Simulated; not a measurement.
# The bismuthene bilayer (AB) under a gate

Wanted: Fermi level and gate voltage of the bismuthene bilayer (AB) as it is charged.

Method: plane-wave DFT, PBE-D3(BJ), built-in PAW.

Report form: the programs' logs are mostly left out.

## Step 1: The starting structure

The cell holds 4 atoms: 4 Bi. Its edges and angles: a = 4.340 Å, b = 4.340 Å, c = 43.980 Å, α = 90.0°, β = 90.0°, γ = 120.0°. Regions: layer 1: bismuthene, 2 atoms (2 Bi); layer 2: bismuthene, 2 atoms (2 Bi). Vacuum lies along c.

## Step 2: Relaxing the slab

The starting cell is a guess, so the in-plane lattice and the atoms are relaxed first, with the slab cut off from its images along the normal.

File input.yaml:

```yaml
crystal:
  lattice:
    - [4.34, 0.0, 0.0]
    - [-2.17, 3.7585502524, 0.0]
    - [0.0, 0.0, 43.9800000012]
  atoms:
    - { symbol: Bi, position: [0.6666666667, 0.3333333333, 0.4263301501] }
    - { symbol: Bi, position: [0.3333333333, 0.6666666667, 0.465893588] }
    - { symbol: Bi, position: [0.0, 0.0, 0.534106412] }
    - { symbol: Bi, position: [0.6666666667, 0.3333333333, 0.5736698499] }
  periodic: [true, true, false]
kpoints:
  mp_grid: { grid: [12, 12, 1] }
hamiltonian:
  xc: pbe
  dispersion: d3bj
scf:
  occupations: { method: fermi_dirac, width: 0.05 }
  convergence: { dr2_threshold: 1.0e-09 }
relax:
  f_tol: 0.004
  max_steps: 90
  cell: {}
output:
  write_potential: true
  write_density: true
  volumetric_format: npy
```

On the command line:

```bash
$ dft run input.yaml --threads 4 --pin off --max-ram 12288MiB --backend cpu --events-out ev --progress --plain --runs-dir out
```

Elapsed: 65 s, on 4 threads of Arm Neoverse V2, shared host; peak memory 1.3 GiB; 4.2 min of CPU time.

The steps of the relaxation:

```tsv
step	energy less that of the first step (eV)	largest force component (eV/Å)	volume (Å³)
1	0.0000	0.2062	717.41
2	-0.0527	0.2200	717.00
3	-0.0493	0.1426	721.37
4	-0.0684	0.0223	724.49
5	-0.0639	0.1285	743.35
6	-0.0709	0.0105	732.20
7	-0.0709	0.0015	733.77
8*	-0.0715	0.0015	733.77
```

Relaxation steps marked * repeat the geometry before them on a plane-wave basis chosen anew for their cell, so energy and pressure can jump there. Relaxation steps 3, 5 were tried and not accepted.

The run keeps the 12 symmetry operations that it works with, so distortions that break them were not tested.

```tsv
cell as run	before	after	change
a (Å)	4.340	4.389	+1.1 %
b (Å)	4.340	4.389	+1.1 %
```

The atoms that moved most (Å, along periodic axes as changes of fractional coordinates times the final cell, across vacuum about the mean position):

```tsv
atom	dx	dy	dz	length
Bi1	0.000	0.000	0.297	0.297
Bi4	0.000	0.000	-0.297	0.297
Bi3	0.000	0.000	-0.248	0.248
Bi2	0.000	0.000	0.248	0.248
```

Final coordinates:

```cif
data_structure
_symmetry_space_group_name_H-M 'P 1'
_symmetry_Int_Tables_number 1
_cell_length_a 4.3892
_cell_length_b 4.3892
_cell_length_c 43.9800
_cell_angle_alpha 90.000
_cell_angle_beta 90.000
_cell_angle_gamma 120.000
_cell_volume 733.77
loop_
_atom_site_label
_atom_site_type_symbol
_atom_site_fract_x
_atom_site_fract_y
_atom_site_fract_z
_atom_site_occupancy
Bi1 Bi 0.66667 0.33333 0.43308 1
Bi2 Bi 0.33333 0.66667 0.47152 1
Bi3 Bi 0.00000 0.00000 0.52848 1
Bi4 Bi 0.66667 0.33333 0.56692 1
```

This step gave:

```
energy at zero smearing : -49587.1726 eV
```

The lattice constant a goes from 4.340 to 4.389 Å.

## Step 3: Gated layer, added electrons 0, start network

The slab is cut off from its images along the normal. A charged sheet stands for each gate, the layer takes the opposite charge, and a barrier ahead of the sheet keeps electrons from leaking to it. The uncharged case sets the zero; a dense mesh is needed because few carriers fill a small part of the zone.

The cell differs from the one that the last finished run ended in (c 43.980 → 42.387 Å).

File input.yaml:

```yaml
crystal:
  lattice:
    - [4.3892254909, 0.0, 0.0]
    - [-2.1946127454, 3.801180778, 0.0]
    - [0.0, 0.0, 42.3866960856]
  atoms:
    - { symbol: Bi, position: [0.6666666667, 0.3333333333, 0.4305596257] }
    - { symbol: Bi, position: [0.3333333333, 0.6666666667, 0.4704514877] }
    - { symbol: Bi, position: [0.0, 0.0, 0.5295485123] }
    - { symbol: Bi, position: [0.6666666667, 0.3333333333, 0.5694403743] }
  periodic: [true, true, false]
  symmetry: { detect: true }
kpoints:
  mp_grid: { grid: [48, 48, 1] }
  band_path:
    path: [[0, 0, 0], [0.5, 0, 0], [0.33333333, 0.33333333, 0], [0, 0, 0]]
    npoints: 16
hamiltonian:
  xc: pbe
  dispersion: d3bj
scf:
  occupations: { method: fermi_dirac, width: 0.05 }
  convergence: { dr2_threshold: 1.0e-10 }
output:
  forces: true
  eigenvalues: true
  dos: { projected: true, e_range: [-3, 3], de: 0.01 }
  write_potential: true
  write_density: true
  volumetric_format: npy
  elf: true
external_charges:
  - { charge: 0, barrier: 10, axis: 3, height: 27.637, sigma: 0.25 }
```

Elapsed: 3.8 min, on 4 threads; peak memory 3.7 GiB; 15 min of CPU time.

Numbers from this step:

```yaml
energy_at_zero_smearing: -49587.1630 eV
potential_beyond_the_upper_barrier_and_gate_less_the_barrier_from_the_fermi_level: 3.711 eV
```

Running mean over a fixed 2.5 Å (it still follows the layers) of the planar mean; beyond a gate it holds the 10 eV model barrier. The electron's electrostatic potential energy less the Fermi level by z:

z (Å), electron's electrostatic potential energy less the Fermi level (eV) and a bar from the least value:
```
        4        3.8 #################
        5        3.8 #################
        6        3.8 #################
        7        3.8 #################
        8        3.8 #################
        9        3.8 #################
       10        3.8 #################
       11        3.8 #################
       12        3.8 #################
       13        3.8 #################
       14        3.8 #################
       15        3.8 #################
       16        3.3 ################
       17       -0.4 ###########
       18       -4.8 #####
       19       -8.5 
       20       -5.7 ####
       21       -4.5 #####
       22       -4.8 #####
       23       -8.0 #
       24       -6.3 ###
       25       -2.5 ########
       26        2.5 ###############
       27        6.1 ####################
       28       10.2 #########################
       29       13.5 ##############################
       30       13.7 ##############################
       31       13.7 ##############################
       32       13.7 ##############################
       33       13.7 ##############################
       34       13.7 ##############################
       35       13.7 ##############################
       36       13.7 ##############################
       37       13.7 ##############################
       38       13.7 ##############################
```

The density of states has structure finer than the step of the table below, so its rows give means over 0.1 eV, whole bins alone (the curve runs from -3 to 1.99 eV). Peaks (eV: height): -2.68: 7.63, -2.26: 6.53, -1.86: 6.63, 0.83: 6.37, 1.27: 7.69, 1.54: 7.44, 1.63: 8.84.

Density of states against energy, zero at the Fermi level; means over each step:

```tsv
energy (eV)	density of states (states/eV a cell)
-2.9	3.35
-2.8	3.61
-2.7	5.71
-2.6	3.97
-2.5	3.82
-2.4	4.41
-2.3	4.75
-2.2	3.54
-2.1	3.41
-2.0	4.72
-1.9	5.12
-1.8	4.15
-1.7	3.96
-1.6	3.58
-1.5	3.54
-1.4	4.92
-1.3	4.47
-1.2	3.42
-1.1	3.05
-1.0	2.86
-0.9	2.33
-0.8	1.62
-0.7	1.29
-0.6	1.15
-0.5	0.877
-0.4	0.636
-0.3	0.632
-0.2	0.805
-0.1	0.483
0.0	0.0366
0.1	0.0468
0.2	0.450
0.3	1.09
0.4	1.32
0.5	1.81
0.6	1.94
0.7	1.75
0.8	4.61
0.9	4.09
1.0	2.38
1.1	2.81
1.2	4.31
1.3	5.78
1.4	4.94
1.5	5.42
1.6	6.62
1.7	3.58
1.8	3.74
1.9	3.17
```

Projected DOS per atom over height of the atomic layer and energy from the Fermi level. Layers: Bi Bi Bi Bi from below.

Ten even steps from '_' (0.01 states/eV) to '@' (1.53 states/eV), each cell a mean:
```
++----++
@@++++@@
@@****@@
##++++##
++====++
++==--++
--::::--
........
________
..____..
..____..
::....::
--::::--
++----++
%%++++%%
**++++**
##++++##
%%****%%
********
********
########
++****++
```
Columns: height of the atomic layer (Å) from 18.2 to 24.1 (not evenly spaced); rows upwards: energy from the Fermi level (eV) from -2.98 to 1.97.

Electronic bands along the path, in eV, zero at the Fermi level:

```tsv
point	band 27	band 28	band 29	band 30	band 31	band 32	band 33	band 34
Γ	-0.83	-0.58	-0.50	-0.50	-0.19	1.52	1.52	1.73
halfway	-1.82	-1.69	-1.14	-0.98	0.40	1.41	1.97	2.39
M	-2.67	-2.40	-1.65	-1.47	0.48	1.10	1.94	2.09
halfway	-2.92	-2.80	-1.91	-1.44	0.76	1.51	1.61	2.76
K	-3.09	-2.27	-2.27	-1.86	1.04	1.04	1.88	3.54
halfway	-2.27	-2.15	-1.46	-0.67	0.80	1.47	1.88	2.23
Γ	-0.83	-0.58	-0.50	-0.50	-0.19	1.52	1.52	1.73
```

Valence density in the ca plane at fractional y = 0.333, with atoms of Bi within 0.2 Å of it. It is the smooth field of the valence electrons, not physical close to the nuclei.

Ten steps, logarithmic in the rise over the least value, from '0' (0.0 e/Å³) to '9' (7.2 e/Å³), each cell a mean:
```
00000000000123333222111111223333321000000000
00000000001246665321100011224566532100000000
00000000001368987421100001235799742100000000
00000000002469998521100001236899853100000000
00000000002368997421100001235899853100000000
00000000001357876321100001234688642100000000
00000000001234543322111111223444421000000000
00000000000112222222211112222232210000000000
00000000000001122222221122222211100000000000
00000000000000112233322223322111000000000000
00000000000001112223222223322211000000000000
00000000000011222222211122222222110000000000
```
Columns run along c (16.0 Å, from fractional 0.31 to 0.69 of the cell), rows up along a (4.4 Å). Atoms in or near the plane, at fractional coordinates: Bi at (0.43, 0.67), Bi at (0.57, 0.67).

Electrostatic potential energy in the ca plane at fractional y = 0.333, with atoms of Bi within 0.2 Å of it. With pseudopotentials it is smooth inside the atoms' cores, unlike the true potential.

Ten even steps from '0' (-79 eV) to '9' (10 eV), each cell a mean:
```
88888888888887778888888888888777888888889999
88888888888875446788888888887644678888889999
88888888888751003788888888886200368888889999
88888888888740001688888888875000168888889999
88888888888740002688888888875100168888889999
88888888888863125788888888887422578888889999
88888888888887667888888888888766788888889999
88888888888888888888888888888888888888889999
88888888888888888888888888888888888888889999
88888888888888888887888888788888888888889999
88888888888888888888888888888888888888889999
88888888888888888888888888888888888888889999
```
Columns run along c (16.0 Å, from fractional 0.31 to 0.69 of the cell; values clipped at the 3rd and 97th percentile), rows up along a (4.4 Å). Atoms in or near the plane, at fractional coordinates: Bi at (0.43, 0.67), Bi at (0.57, 0.67).

ELF in the ca plane at fractional y = 0.333, with atoms of Bi within 0.2 Å of it. It is the smooth field of the valence electrons, not physical close to the nuclei.

Values, 7 rows by 16 columns, each cell a mean:
```
0.00 0.01 0.09 0.42 0.53 0.42 0.41 0.22 0.11 0.33 0.42 0.46 0.55 0.27 0.03 0.00
0.00 0.02 0.20 0.59 0.48 0.23 0.36 0.14 0.04 0.26 0.34 0.27 0.60 0.45 0.07 0.00
0.00 0.02 0.22 0.61 0.44 0.17 0.36 0.13 0.04 0.25 0.30 0.21 0.59 0.48 0.08 0.00
0.00 0.01 0.13 0.50 0.53 0.39 0.40 0.19 0.08 0.30 0.40 0.43 0.59 0.35 0.04 0.00
0.00 0.00 0.03 0.19 0.38 0.39 0.41 0.31 0.19 0.37 0.42 0.39 0.33 0.11 0.01 0.00
0.00 0.00 0.00 0.02 0.08 0.22 0.37 0.38 0.27 0.40 0.33 0.15 0.05 0.01 0.00 0.00
0.00 0.00 0.01 0.09 0.24 0.33 0.39 0.35 0.24 0.38 0.39 0.30 0.19 0.05 0.00 0.00
```
Columns run along c (16.0 Å, from fractional 0.31 to 0.69 of the cell), rows up along a (4.4 Å). Atoms in or near the plane, at fractional coordinates: Bi at (0.43, 0.67), Bi at (0.57, 0.67).

There is no gap.

## Step 4: Gated layer, added electrons -1×10¹³ per cm², start atoms

input.yaml, the sections that differ from step 3:

```yaml
total_charge: 0.016684
kpoints:
  mp_grid: { grid: [48, 48, 1] }
output:
  forces: true
  eigenvalues: true
  write_potential: true
  write_density: true
  volumetric_format: npy
external_charges:
  - { charge: 0, barrier: 10, axis: 3, height: 27.637, sigma: 0.25 }
  - { charge: -0.016684, axis: 3, height: 29.137, sigma: 0.5 }
# crystal, hamiltonian, scf: as in step 3
```

Run time: 3.6 min. Hardware: 4 threads; peak memory 3.6 GiB; 14 min of CPU time.

Numbers from this step:

```
energy at zero smearing                                                             : -49587.0949 eV
potential beyond the upper barrier and gate, less the barrier, from the Fermi level : 4.425 eV
```

Against the uncharged case this takes -0.71 V.

## Step 5: Gated layer, added electrons -2×10¹³ per cm², start atoms

Changes to input.yaml since step 4:

```diff
@@ -12,3 +12,3 @@
   symmetry: { detect: true }
-total_charge: 0.016684
+total_charge: 0.033368
 kpoints:
@@ -29,2 +29,2 @@
   - { charge: 0, barrier: 10, axis: 3, height: 27.637, sigma: 0.25 }
-  - { charge: -0.016684, axis: 3, height: 29.137, sigma: 0.5 }
+  - { charge: -0.033368, axis: 3, height: 29.137, sigma: 0.5 }
```

Elapsed: 3.9 min, on 4 threads; peak memory 3.6 GiB.

Against the uncharged case this takes -1.40 V.

## Step 6: Gated layer, added electrons -4×10¹³ per cm², start atoms

Changes to input.yaml since step 5:

```diff
@@ -12,3 +12,3 @@
   symmetry: { detect: true }
-total_charge: 0.033368
+total_charge: 0.066737
 kpoints:
@@ -29,2 +29,2 @@
   - { charge: 0, barrier: 10, axis: 3, height: 27.637, sigma: 0.25 }
-  - { charge: -0.033368, axis: 3, height: 29.137, sigma: 0.5 }
+  - { charge: -0.066737, axis: 3, height: 29.137, sigma: 0.5 }
```

The job ended after 3.4 min (4 threads; peak memory 3.6 GiB; 14 min of CPU time).

Against the uncharged case this takes -2.78 V.

## Step 7: Gated layer, added electrons -7×10¹³ per cm², start atoms

Changes to input.yaml since step 6:

```diff
@@ -12,3 +12,3 @@
   symmetry: { detect: true }
-total_charge: 0.066737
+total_charge: 0.11679
 kpoints:
@@ -29,2 +29,2 @@
   - { charge: 0, barrier: 10, axis: 3, height: 27.637, sigma: 0.25 }
-  - { charge: -0.066737, axis: 3, height: 29.137, sigma: 0.5 }
+  - { charge: -0.11679, axis: 3, height: 29.137, sigma: 0.5 }
```

Wall time 3.5 min (4 threads); peak memory 3.6 GiB.

Against the uncharged case this takes -4.88 V.

## Step 8: Gated layer, added electrons -11×10¹³ per cm², start atoms

Changes to input.yaml since step 7:

```diff
@@ -12,3 +12,3 @@
   symmetry: { detect: true }
-total_charge: 0.11679
+total_charge: 0.183527
 kpoints:
@@ -29,2 +29,2 @@
   - { charge: 0, barrier: 10, axis: 3, height: 27.637, sigma: 0.25 }
-  - { charge: -0.11679, axis: 3, height: 29.137, sigma: 0.5 }
+  - { charge: -0.183527, axis: 3, height: 29.137, sigma: 0.5 }
```

Run time: 3.6 min. Hardware: 4 threads; peak memory 3.6 GiB; 14 min of CPU time.

Running mean over a fixed 2.5 Å (it still follows the layers) of the planar mean; beyond a gate it holds the 10 eV model barrier. Electron's electrostatic potential energy less the Fermi level against z:

```tsv
z (Å)	electron's electrostatic potential energy less the Fermi level (eV)
4	4.03
6	4.03
8	4.03
10	4.03
12	4.03
14	4.02
16	3.55
18	-4.56
20	-5.43
22	-4.51
24	-5.94
26	4.37
28	15.6
30	21.3
32	21.4
34	21.4
36	21.4
38	21.4
```

Against the uncharged case this takes -7.74 V.

(Continued in part 2 of 2.)

[Logs are printed without paths, hosts, clocks, repeated set-up lines and the standing remarks that a program may print on its own settings, such as how far it seeks lower states.]

[Hosts, paths, dates, database ids (printed as entryN), source tags and the programs' standing remarks are cut or masked in the printed files.]

[Maps of the electrostatic potential energy from the program leave out the sawtooth potential of an applied field or a dipole correction, so their vacuum need not be flat; planar profiles and work functions include it.]

[The density of states shown here was stored with 400 of the rows of the run's finer table, so its peaks can read low, often by over a quarter, or be missed, and its means over a window can be off by a tenth or more.]
